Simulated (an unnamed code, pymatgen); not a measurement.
# What cell gives these lines?

A single-phase powder gives the lines below with neutrons of λ = 2.0775 Å. Its formula is TlCu2S3. Its calculated density is 5.46 g/cm³.

Calculated pattern (pymatgen): kinematic powder neutron diffraction, constant wavelength, bound coherent scattering lengths of natural elements, Lorentz factor 1/(sin² θ cos θ), nuclear scattering alone, isotropic B of 0.78 Å² (Tl), 0.97 Å² (Cu) and 0.97 Å² (S). Listed are the 25 strongest lines between 0° and 85°.

```
2θ (°)   d (Å)      I
17.074  6.9973    1.1
28.784  4.1792   34.8
33.658  3.5879   56.8
37.640  3.2200   45.3
40.847  2.9767  100.0
45.562  2.6827   35.5
48.064  2.5507    0.7
52.007  2.3693    6.3
52.892  2.3324   43.4
55.657  2.2251   47.1
58.663  2.1205    0.2
59.618  2.0896   41.8
60.528  2.0611   14.3
61.330  2.0367   11.4
63.859  1.9641   15.7
66.640  1.8910   33.1
69.445  1.8236    4.6
72.685  1.7528   28.5
72.855  1.7493    0.9
74.676  1.7127   30.7
76.847  1.6714   72.6
80.140  1.6137    7.2
80.360  1.6100   44.2
83.031  1.5672    6.1
83.737  1.5564   41.9
```

Q: What are the crystal system, the lattice parameters and the possible space groups?

A cell with orthorhombic axes accounts for every line: 1/d² = h²/a² + k²/b² + l²/c². Least squares over the listed lines gives 1/a² = 0.050493, 1/b² = 0.005106 and 1/c² = 0.057256 Å⁻².

| 2θ (°) | 1/d² obs | hkl | 1/d² calc |
| --- | --- | --- | --- |
| 17.074 | 0.02042 | 020 | 0.02042 |
| 28.784 | 0.05726 | 001 | 0.05726 |
| 33.658 | 0.07768 | 021 | 0.07768 |
| 37.640 | 0.09645 | 130 | 0.09645 |
| 40.847 | 0.11285 | 111 | 0.11286 |
| 45.562 | 0.13895 | 041 | 0.13895 |
| 48.064 | 0.15371 | 131 | 0.15370 |
| 52.007 | 0.17814 | 150 | 0.17814 |
| 52.892 | 0.18382 | 060 | 0.18382 |
| 55.657 | 0.20197 | 200 | 0.20197 |
| 58.663 | 0.22240 | 220 | 0.22240 |
| 59.618 | 0.22903 | 002 | 0.22902 |
| 60.528 | 0.23540 | 151 | 0.23540 |
| 61.330 | 0.24107 | 061 | 0.24107 |
| 63.859 | 0.25923 | 201 | 0.25923 |
| 66.640 | 0.27965 | 221 | 0.27965 |
| 69.445 | 0.30069 | 170 | 0.30069 |
| 72.685 | 0.32547 | 132 | 0.32547 |
| 72.855 | 0.32679 | 080 | 0.32679 |
| 74.676 | 0.34093 | 241 | 0.34093 |
| 76.847 | 0.35795 | 171 | 0.35795 |
| 80.140 | 0.38404 | 081 | 0.38404 |
| 80.360 | 0.38579 | 260 | 0.38579 |
| 83.031 | 0.40717 | 152 | 0.40717 |
| 83.737 | 0.41284 | 062 | 0.41284 |

Cell: a = 4.4502 Å, b = 13.9945 Å, c = 4.1792 Å; volume 260.3 Å³. The axes may be named in another order, which changes the symbols below.

All indices obey h+k=2n, so the lattice is C-centred (C). The space group sets no further condition on zones or rows. Absences alone leave C222, Cmm2, C2mm, Cm2m and Cmmm; intensities must choose among them.

Z = ρV/(1.6605 M) = 5.46 × 260.3/(1.6605 × 427.67) = 2.00, so Z = 2.

The structure behind the pattern is TlCu2S3 in Cmmm (no. 65):

```
site  atom    x       y    z
  2d    Tl    0       0  1/2
  4i    Cu  1/2  0.1567    0
  4i     S  1/2  0.3128    0
  2b     S  1/2       0    0
```

A made-up structure: cell and coordinates come from a PBEsol relaxation of a made-up starting structure.

Wall times of the underlying runs (TlCu2S3), all on 4 threads of Arm Neoverse N1, shared host:

| program | run | level | atoms | k-mesh | cutoff | wall time |
| --- | --- | --- | --- | --- | --- | --- |
| pymatgen | neutron powder pattern | – | – | – | – | 1.8 s |
| unnamed code | cell relaxation | PBEsol, spin-polarised | 6 | 6×6×6 | 420 eV | 2 min |

[Logs are printed without paths, hosts, clocks, repeated set-up lines and the standing remarks that a program may print on its own settings, such as how far it seeks lower states.]

[A formula made up here can match a known compound.]
